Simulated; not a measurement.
# Simulated STM of Au(111)-c(4x2)-Li, fcc site

What would an STM show on Au(111)-c(4x2)-Li, fcc site at several biases?

Calculated with an electronic-structure code; plane-wave DFT, PBE, built-in PAW, in the first sound run; inputs show where later runs differ.

**1. Starting point**

The cell holds 17 atoms: 16 Au and 1 Li. Its edges and angles: a = 5.770 Å, b = 4.997 Å, c = 26.182 Å, α = 90.0°, β = 90.0°, γ = 90.0°. Vacuum lies along c.

**2. Relaxing the slab**

The structure is relaxed first, because levels and dipoles at a surface follow the positions of the outer atoms.

File input.yaml:

```yaml
crystal:
  lattice:
    - [5.7699913345, 0.0, 0.0]
    - [0.0, 4.9969590753, 0.0]
    - [0.0, 0.0, 26.1819467199]
  atoms:
    - { symbol: Au, position: [0.0, 0.0, 0.3246511839] }
    - { symbol: Au, position: [0.25, 0.5, 0.3246511839] }
    - { symbol: Au, position: [0.5, 0.0, 0.3246511839] }
    - { symbol: Au, position: [0.75, 0.5, 0.3246511839] }
    - { symbol: Au, position: [0.0, 0.66666667, 0.4146211592] }
    - { symbol: Au, position: [0.25, 0.16666667, 0.4146211592] }
    - { symbol: Au, position: [0.5, 0.66666667, 0.4146211592] }
    - { symbol: Au, position: [0.75, 0.16666667, 0.4146211592] }
    - { symbol: Au, position: [0.0, 0.33333333, 0.5045911344] }
    - { symbol: Au, position: [0.25, 0.83333333, 0.5045911344] }
    - { symbol: Au, position: [0.5, 0.33333333, 0.5045911344] }
    - { symbol: Au, position: [0.75, 0.83333333, 0.5045911344] }
    - { symbol: Au, position: [0.0, 0.0, 0.5945611097] }
    - { symbol: Au, position: [0.25, 0.5, 0.5945611097] }
    - { symbol: Au, position: [0.5, 0.0, 0.5945611097] }
    - { symbol: Au, position: [0.75, 0.5, 0.5945611097] }
    - { symbol: Li, position: [0.25, 0.1666666667, 0.6753488161] }
kpoints:
  mp_grid: { grid: [5, 6, 1] }
hamiltonian:
  xc: pbe
scf:
  occupations: { method: fermi_dirac, width: 0.1 }
  convergence: { dr2_threshold: 1.0e-08 }
efield:
  axis: 3
  dipole_correction: true
  ramp_position: 0.97
  ramp_width: 0.06
relax:
  f_tol: 0.015
  max_steps: 90
  constraints: [{ sites: [0, 1, 2, 3, 4, 5, 6, 7] }]
output:
  write_potential: true
  write_density: true
  volumetric_format: npy
```

On the command line:

```
> dft run input.yaml --threads 8 --pin off --max-ram 12288MiB --backend cpu --events-out ev --progress --plain --runs-dir out
```

Numbers of over 12 decimals in the logs are rounded to 6 here.

The log of the run:

```text
Engine: dft, aarch64-unknown-linux-gnu
Pseudopotentials: kind: paw
Pseudopotential: Au, paw, valence charge 19, recommended cutoff 420 eV (normal), Au.paw
Pseudopotential: Li, paw, valence charge 3, recommended cutoff 420 eV (normal), Li.paw
Functional definition: PBE
  parameter kappa = 0.804
  parameter beta = 0.066725
  exchange = pbe_x(kappa = kappa, mu = beta*pi^2/3)
  correlation = pbe_c(beta = beta)
Crystal: 17 atoms, lattice volume = 754.889 Å³
Basis set: ecut = 420 eV, 14769 PW (Γ), exchange–correlation on 80×72×360 points (8 copies of the dense FFT grid, shifted against one another)
Bands: 185, of which v1, the nominal top of the filled ones, is band 154 counted from 1 (153 counted from 0)
Symmetry: 2 space group operations
Space group: Pm (ITA 6), of the structure as read, at distance tolerance 9.1e-5 Å
k-points: 12 of 30 (time reversal used)
Non-local potential: Au, projectors of the file, l = 0: 3, l = 1: 2, l = 2: 2, l = 3: 1
Non-local potential: Li, projectors of the file, l = 0: 3, l = 1: 2, l = 2: 1
PAW form: soft (Blöchl's): semilocal exchange-correlation on the pseudo side does not see the compensation charge
PAW one-centre angular grid: Au, 590 points (default); XC on 64 Gauss nodes
PAW one-centre angular grid: Li, 110 points (default); XC on 64 Gauss nodes
Initial density: superposition of atomic densities (neutral atoms: chi_scale 0, normalization atom), corrected by the library's trained network
Initial wavefunctions: pseudopotential atomic-orbital guess
Functional: x = pbe(κ = 0.804, μ = 0.219515), c = pbe(β = 0.066725)
SCF iter   1: F=—  HF=-210592.152370 eV  |F-HF|=—  |Δ(HF+E_count)|=         —  Δρ=3.12e-3  dr2=1.26e0  ethr=1.77e-3  p=0.478 e·Å  D=1.15e-1 V/Å  ΔV_dip=-3.00 eV  dr2_dipole=4.48e-3  V_vac-E_F(+/−)=1.74/4.74 eV  ⟨swp⟩=7.0  Hψ=8833  notcnv=0  defer=116
efield: sawtooth ramp at fractional position 0.9700 (set: `efield.ramp_position`, or a place that a band, a saddle search or an elastic batch's reference lends), width 0.0600; the density the first Hamiltonian is built on has a dipole p = 0.478 e·Å; the dipole correction subtracts the counter field D = 1.15e-1 V/Å, which shifts the + side's vacuum level by -3.00 eV against the − side's; the planar-averaged density in the ramp window peaks in size at 1.8e-5 e/Å³
preconditioner: auto → LDOS  [metal: Δε(μ)=0.032 eV  Ē_g=8.096 eV  σ=0.100 eV  W_gap=0.08  n_scr=152 (ndim 8)  ℏωp=18.0 eV  f_vac=0.584  D(μ)=5.30/eV (n_scr^D=14)  β→1.0]
SCF iter   2: F=—  HF=-210592.132096 eV  |F-HF|=—  |Δ(HF+E_count)|=   2.03e-2  Δρ=3.09e-3  dr2=3.05e-1  ethr=4.10e-4  p=0.523 e·Å  D=1.25e-1 V/Å  ΔV_dip=-3.28 eV  dr2_dipole=9.99e-4  V_vac-E_F(+/−)=2.03/5.31 eV  ⟨swp⟩=2.2  Hψ=3569  notcnv=0  defer=194
SCF iter   3: F=—  HF=-210592.086624 eV  |F-HF|=—  |Δ(HF+E_count)|=   4.55e-2  Δρ=5.44e-4  dr2=2.84e-3  ethr=9.95e-5  p=0.500 e·Å  D=1.20e-1 V/Å  ΔV_dip=-3.14 eV  dr2_dipole=1.16e-5  V_vac-E_F(+/−)=2.03/5.17 eV  ⟨swp⟩=2.0  Hψ=3204  notcnv=0  defer=194
SCF iter   4: F=—  HF=-210592.086812 eV  |F-HF|=—  |Δ(HF+E_count)|=   1.88e-4  Δρ=2.38e-4  dr2=1.48e-3  ethr=9.27e-7  p=0.500 e·Å  D=1.20e-1 V/Å  ΔV_dip=-3.14 eV  dr2_dipole=1.34e-5  V_vac-E_F(+/−)=2.04/5.18 eV  ⟨swp⟩=3.0  Hψ=4761  notcnv=0  defer=194
SCF iter   5: F=—  HF=-210592.086593 eV  |F-HF|=—  |Δ(HF+E_count)|=   2.19e-4  Δρ=6.35e-5  dr2=4.64e-5  ethr=4.82e-7  p=0.500 e·Å  D=1.20e-1 V/Å  ΔV_dip=-3.14 eV  dr2_dipole=2.98e-6  V_vac-E_F(+/−)=2.04/5.18 eV  ⟨swp⟩=2.0  Hψ=3091  notcnv=0  defer=194
SCF iter   6: F=—  HF=-210592.086608 eV  |F-HF|=—  |Δ(HF+E_count)|=   1.58e-5  Δρ=2.13e-5  dr2=6.39e-6  ethr=1.51e-8  p=0.500 e·Å  D=1.20e-1 V/Å  ΔV_dip=-3.14 eV  dr2_dipole=2.43e-6  V_vac-E_F(+/−)=2.05/5.18 eV  ⟨swp⟩=2.8  Hψ=3424  notcnv=0  defer=194
SCF iter   7: F=—  HF=-210592.086471 eV  |F-HF|=—  |Δ(HF+E_count)|=   1.38e-4  Δρ=5.14e-6  dr2=4.54e-7  ethr=2.08e-9  p=0.499 e·Å  D=1.20e-1 V/Å  ΔV_dip=-3.13 eV  dr2_dipole=1.38e-7  V_vac-E_F(+/−)=2.05/5.18 eV  ⟨swp⟩=2.2  Hψ=3243  notcnv=0  defer=193
SCF iter   8: F=—  HF=-210592.086471 eV  |F-HF|=—  |Δ(HF+E_count)|=   3.53e-7  Δρ=2.30e-6  dr2=8.95e-8  ethr=1.48e-10  p=0.499 e·Å  D=1.20e-1 V/Å  ΔV_dip=-3.13 eV  dr2_dipole=3.48e-9  V_vac-E_F(+/−)=2.05/5.18 eV  ⟨swp⟩=2.7  Hψ=3145  notcnv=0  defer=193
SCF iter   9: F=-210592.086471 eV  HF=-210592.086471 eV  |F-HF|=4.80e-8  |Δ(HF+E_count)|=   3.28e-8  Δρ=7.32e-7  dr2=5.09e-9  ethr=3.26e-12  p=0.499 e·Å  D=1.20e-1 V/Å  ΔV_dip=-3.13 eV  dr2_dipole=4.35e-11  V_vac-E_F(+/−)=2.05/5.18 eV  ⟨swp⟩=8.3  Hψ=16296  notcnv=0
SCF 1 converged in 9 iterations: F = -210592.086471 eV  dr2 = 5.09e-9
  greatest PAW one-centre occupation: 1.000 electrons in one spin orbital (limit 2), on the Au atom at site 13 (counted from 0), in its partial waves of l = 0
relax step   1: F+E_penalty+E_count = -210592.08647104 eV  Δ(F+E_penalty+E_count) = +0.000e0 eV  max|allowed force component| = 7.825e-1 eV/Å  Δτ_max = 0.0000 Å  (9 SCF iters, accepted)
Initial density: handed on by an earlier stage of this run
Initial wavefunctions: those handed on with the density
iter 1 solved again at ethr=9.23e-5 eV; its pass at ethr=3.10e-3 eV (dr2=2.83e-1 eV) is discarded
SCF iter   1: F=—  HF=-210592.417964 eV  |F-HF|=—  |Δ(HF+E_count)|=         —  Δρ=5.09e-3  dr2=3.13e-1  ethr=9.23e-5  p=0.499 e·Å  D=1.20e-1 V/Å  ΔV_dip=-3.13 eV  dr2_dipole=1.07e-1  V_vac-E_F(+/−)=2.09/5.22 eV  ⟨swp⟩=1.8  Hψ=8367  notcnv=0  defer=200
efield: sawtooth ramp at fractional position 0.9700 (set: `efield.ramp_position`, or a place that a band, a saddle search or an elastic batch's reference lends), width 0.0600; the density the first Hamiltonian is built on has a dipole p = 0.499 e·Å; the dipole correction subtracts the counter field D = 1.20e-1 V/Å, which shifts the + side's vacuum level by -3.13 eV against the − side's; the planar-averaged density in the ramp window peaks in size at 1.3e-5 e/Å³
preconditioner: auto → LDOS  [metal: Δε(μ)=0.008 eV  Ē_g=8.292 eV  σ=0.100 eV  W_gap=0.02  n_scr=152 (ndim 8)  ℏωp=18.0 eV  f_vac=0.579  D(μ)=4.83/eV (n_scr^D=8)  β→1.0]
SCF iter   2: F=—  HF=-210592.391473 eV  |F-HF|=—  |Δ(HF+E_count)|=   2.65e-2  Δρ=2.93e-3  dr2=1.53e-1  ethr=9.23e-5  p=0.418 e·Å  D=1.00e-1 V/Å  ΔV_dip=-2.62 eV  dr2_dipole=1.09e-3  V_vac-E_F(+/−)=2.52/5.14 eV  ⟨swp⟩=2.0  Hψ=3746  notcnv=0  defer=200
SCF iter   3: F=—  HF=-210592.361140 eV  |F-HF|=—  |Δ(HF+E_count)|=   3.03e-2  Δρ=1.13e-3  dr2=3.16e-2  ethr=4.99e-5  p=0.418 e·Å  D=1.00e-1 V/Å  ΔV_dip=-2.62 eV  dr2_dipole=1.96e-3  V_vac-E_F(+/−)=2.56/5.18 eV  ⟨swp⟩=2.3  Hψ=3645  notcnv=0  defer=200
[...]
relax step   4: F+E_penalty+E_count = -210592.41817081 eV  Δ(F+E_penalty+E_count) = -1.828e-3 eV  max|allowed force component| = 2.586e-2 eV/Å  Δτ_max = 0.0313 Å  (7 SCF iters, accepted)
SCF iter   1: F=—  HF=-210592.420359 eV  |F-HF|=—  |Δ(HF+E_count)|=         —  Δρ=8.33e-4  dr2=4.23e-3  ethr=1.52e-5  p=0.446 e·Å  D=1.07e-1 V/Å  ΔV_dip=-2.80 eV  dr2_dipole=7.02e-8  V_vac-E_F(+/−)=2.36/5.16 eV  ⟨swp⟩=3.1  Hψ=4581  notcnv=0  defer=205
efield: sawtooth ramp at fractional position 0.9700 (set: `efield.ramp_position`, or a place that a band, a saddle search or an elastic batch's reference lends), width 0.0600; the density the first Hamiltonian is built on has a dipole p = 0.446 e·Å; the dipole correction subtracts the counter field D = 1.07e-1 V/Å, which shifts the + side's vacuum level by -2.80 eV against the − side's; the planar-averaged density in the ramp window peaks in size at 1.1e-5 e/Å³
preconditioner: auto → LDOS  [metal: Δε(μ)=0.028 eV  Ē_g=8.295 eV  σ=0.100 eV  W_gap=0.07  n_scr=152 (ndim 8)  ℏωp=18.0 eV  f_vac=0.574  D(μ)=4.81/eV (n_scr^D=8)  β→1.0]
SCF iter   2: F=—  HF=-210592.419829 eV  |F-HF|=—  |Δ(HF+E_count)|=   5.30e-4  Δρ=4.83e-4  dr2=2.50e-3  ethr=1.38e-6  p=0.444 e·Å  D=1.07e-1 V/Å  ΔV_dip=-2.79 eV  dr2_dipole=9.59e-5  V_vac-E_F(+/−)=2.37/5.16 eV  ⟨swp⟩=2.2  Hψ=4052  notcnv=0  defer=205
SCF iter   3: F=—  HF=-210592.418943 eV  |F-HF|=—  |Δ(HF+E_count)|=   8.86e-4  Δρ=8.19e-5  dr2=7.61e-5  ethr=8.15e-7  p=0.443 e·Å  D=1.06e-1 V/Å  ΔV_dip=-2.78 eV  dr2_dipole=3.40e-6  V_vac-E_F(+/−)=2.38/5.16 eV  ⟨swp⟩=2.0  Hψ=3339  notcnv=0  defer=205
SCF iter   4: F=—  HF=-210592.418945 eV  |F-HF|=—  |Δ(HF+E_count)|=   1.84e-6  Δρ=2.46e-5  dr2=9.58e-6  ethr=2.48e-8  p=0.443 e·Å  D=1.06e-1 V/Å  ΔV_dip=-2.78 eV  dr2_dipole=5.02e-7  V_vac-E_F(+/−)=2.38/5.16 eV  ⟨swp⟩=3.0  Hψ=4127  notcnv=0  defer=205
SCF iter   5: F=—  HF=-210592.418766 eV  |F-HF|=—  |Δ(HF+E_count)|=   1.79e-4  Δρ=6.59e-6  dr2=5.47e-7  ethr=3.12e-9  p=0.443 e·Å  D=1.06e-1 V/Å  ΔV_dip=-2.78 eV  dr2_dipole=1.16e-8  V_vac-E_F(+/−)=2.38/5.16 eV  ⟨swp⟩=2.0  Hψ=3104  notcnv=0  defer=205
SCF iter   6: F=—  HF=-210592.418766 eV  |F-HF|=—  |Δ(HF+E_count)|=   2.02e-8  Δρ=2.01e-6  dr2=4.25e-8  ethr=1.78e-10  p=0.443 e·Å  D=1.06e-1 V/Å  ΔV_dip=-2.78 eV  dr2_dipole=2.47e-10  V_vac-E_F(+/−)=2.38/5.16 eV  ⟨swp⟩=2.1  Hψ=3316  notcnv=0  defer=205
SCF iter   7: F=-210592.418766 eV  HF=-210592.418766 eV  |F-HF|=1.49e-8  |Δ(HF+E_count)|=   4.42e-8  Δρ=7.62e-7  dr2=6.92e-9  ethr=3.26e-12  p=0.443 e·Å  D=1.06e-1 V/Å  ΔV_dip=-2.78 eV  dr2_dipole=4.38e-10  V_vac-E_F(+/−)=2.38/5.16 eV  ⟨swp⟩=10.0  Hψ=15176  notcnv=0
SCF 5 converged in 7 iterations: F = -210592.418766 eV  dr2 = 6.92e-9
relax step   5: F+E_penalty+E_count = -210592.41876564 eV  Δ(F+E_penalty+E_count) = -5.948e-4 eV  max|allowed force component| = 8.286e-3 eV/Å  Δτ_max = 0.0300 Å  (7 SCF iters, accepted)
NSCF: frozen V_eff on 12 k-points
the band table was solved once a step of the walk had ended and its energy, with any forces and stress, was formed, with the checks that follow a solve (10983 applications of the Hamiltonian). They found nothing against the state; the energy, forces and stress were not computed again (output.eigenvalues in the input reference)
WARN: The output density's exchange-correlation potential varies sharply where the density is thin. Do not read a vacuum level from v_tot or v_xc, or from such a field of the output density. On a cell that repeats whose density bears no net charge and no dipole along the vacuum's axis use v_es (v_loc + v_h of the components); under efield.dipole_correction with no amplitude use v_es + v_field, which holds any externa [...]
SCF converged after 7 iterations
Free energy (F): -210592.418766 eV
Harris-Foulkes:  -210592.418766 eV  (|F-HF|=1.49e-8)
Internal energy: -210592.254349 eV  (E = F + TS)
E sigma→0 (E₀):  -210592.336557 eV
Entropy (-TS):   -0.164417 eV (-9.672 meV/atom)
Fermi energy:    5.113698 eV
Dipole field:    D = 0.106243 V/Å  (p = 0.443221 e·Å, saw-weighted, corrected)
Work function:   Φ+ = 2.3791 eV   Φ− = 5.1607 eV
Levels:          The Fermi level and band energies are counted from a zero that moves with the ramp; work functions are not
--- Per-component energies (eV) ---
  E_band       = -8018.615859
  E_kinetic    = 9689.687889
  E_local      = -538188.131087  (includes V_loc(G=0)·N_el)
  E_nonlocal   = 1154.289919
  E_hartree    = 264751.711675
  E_xc         = -3651.712238
  E_vxc        = -4407.273233  (∫ρ·V_xc dr)
  E_paw        = -155329.208467  (= ΣΔE_a)
  E_vpaw       = -5800.135561  (= ΣTr[D̂ρ^β])
  E_aug_tail   = 0.023197  (compensation charges beyond the density's cutoff)
  E_efield     = 0.023544  (sawtooth field / dipole correction)
  E_vefield    = 29.514869  (∫n·V_field dr)
  E_ewald      = 210981.061219
  E_smearing   = -0.164417  (= −TS)
  E_closure    = 0.000000  (closes the sum)
  Σ components = -210592.418766   (vs F -210592.418766, Δ=0.00e0)
--- Forces (eV/Å), atoms counted from 1 ---
  atom   1  Au     0.00573902    -0.00743667    -0.48173026
  atom   2  Au     0.00000000     0.00086480    -0.48684853
  atom   3  Au    -0.00573902    -0.00743667    -0.48173026
  atom   4  Au     0.00000000    -0.00203595    -0.47939662
  atom   5  Au    -0.01318273    -0.01808454     0.47553956
  atom   6  Au     0.00000000     0.02830269     0.47704862
  atom   7  Au     0.01318273    -0.01808454     0.47553956
  atom   8  Au     0.00000000     0.01503929     0.50109321
  atom   9  Au     0.00320468    -0.00383846    -0.00361817
  atom  10  Au     0.00000000     0.00171716     0.00687759
  atom  11  Au    -0.00320468    -0.00383846    -0.00361817
  atom  12  Au     0.00000000     0.00738008    -0.00246181
  atom  13  Au    -0.00326780     0.00081157     0.00326469
  atom  14  Au     0.00000000     0.00441435    -0.00039154
  atom  15  Au     0.00326780     0.00081157     0.00326469
  atom  16  Au     0.00000000     0.00195033    -0.00828589
  atom  17  Li     0.00000000    -0.00055815     0.00546017
  max |Σ_I F_I| component: 2.16e-5 eV/Å
--- Band table (eV; the first three rows and the last of 12) ---
  k-point 0: bands = [... 150 lower, 5.1222, 5.1576, 5.1641, 5.6197, 5.6783, 6.0326, 6.3612, 6.5354, ... 27 higher]
  k-point 1: bands = [... 150 lower, 4.2149, 5.1468, 5.1480, 5.3793, 5.4264, 5.6115, 5.6533, 6.5853, ... 27 higher]
  k-point 2: bands = [... 150 lower, 4.1521, 4.6176, 5.1316, 5.1343, 5.6573, 5.6766, 6.2392, 6.4455, ... 27 higher]
  k-point 11: bands = [... 150 lower, 3.5924, 3.7566, 3.7927, 4.1157, 4.1324, 4.7696, 4.7866, 5.9812, ... 27 higher]
--- Relaxed structure (5 steps of the walk, 5 accepted, 0 SCFs on fresh bases) ---
  F+E_penalty+E_count = -210592.41876564 eV   max|allowed force component| = 8.286e-3 eV/Å
  atoms:
    - { symbol: Au, position: [0.0, 0.0, 0.3246511839] }
    - { symbol: Au, position: [0.250000, 0.5, 0.3246511839] }
    - { symbol: Au, position: [0.500000, 0.0, 0.3246511839] }
    - { symbol: Au, position: [0.750000, 0.5, 0.3246511839] }
    - { symbol: Au, position: [0.0, 0.66666667, 0.4146211592] }
    - { symbol: Au, position: [0.250000, 0.16666667, 0.4146211592] }
    - { symbol: Au, position: [0.500000, 0.66666667, 0.4146211592] }
    - { symbol: Au, position: [0.750000, 0.16666667, 0.4146211592] }
    - { symbol: Au, position: [-0.000453968, 0.342122, 0.508609] }
    - { symbol: Au, position: [0.250000, 0.841784, 0.507666] }
    - { symbol: Au, position: [0.500454, 0.342122, 0.508609] }
    - { symbol: Au, position: [0.750000, 0.839744, 0.508091] }
    - { symbol: Au, position: [-0.00356546, 0.00802836, 0.604614] }
    - { symbol: Au, position: [0.250000, 0.516821, 0.606222] }
    - { symbol: Au, position: [0.503565, 0.00802836, 0.604614] }
    - { symbol: Au, position: [0.750000, 0.506762, 0.608753] }
    - { symbol: Li, position: [0.250000, 0.169789, 0.678426] }
```

Run time: 3.9 min. Hardware: 8 threads of Arm Neoverse N1, shared host; peak memory 5.2 GiB.

The steps of the relaxation:

| step | energy less that of the first step (eV) | largest force component (eV/Å) |
| --- | --- | --- |
| 1 | 0.0000 | 0.7825 |
| 2 | -0.2680 | 0.2625 |
| 3 | -0.3299 | 0.0598 |
| 4 | -0.3317 | 0.0259 |
| 5 | -0.3323 | 0.0083 |

Forces are held to the 2 operations that the run works with; a distortion that breaks them can't arise in this run.

The atoms that moved most (Å):

| atom | dx | dy | dz | length |
| --- | --- | --- | --- | --- |
| Au16 | 0.000 | 0.034 | 0.372 | 0.373 |
| Au14 | 0.000 | 0.084 | 0.305 | 0.317 |
| Au13 | -0.021 | 0.040 | 0.263 | 0.267 |
| Au15 | 0.021 | 0.040 | 0.263 | 0.267 |
| Au9 | -0.003 | 0.044 | 0.105 | 0.114 |
| Au11 | 0.003 | 0.044 | 0.105 | 0.114 |
| Au12 | 0.000 | 0.032 | 0.092 | 0.097 |
| Au10 | 0.000 | 0.042 | 0.081 | 0.091 |

This step gave:

```
energy at zero smearing        : -210592.3366 eV
work function, upper face      : 2.379 eV
work function, lower face      : 5.161 eV
dipole along the normal        : 0.4432 e·Å
step between the vacuum levels : -2.782 eV
```

The relaxation took 5 steps and lowered the energy by 0.33 eV; the largest force on the free atoms ends at 0.0083 eV/Å.

The work function of the upper face is 2.38 eV.

(Part 1 of 3 ends here.)

[Logs are printed without paths, hosts, clocks, repeated set-up lines and the standing remarks that a program may print on its own settings, such as how far it seeks lower states.]

[Hosts, paths, dates, database ids (printed as entryN), source tags and the programs' standing remarks are cut or masked in the printed files.]
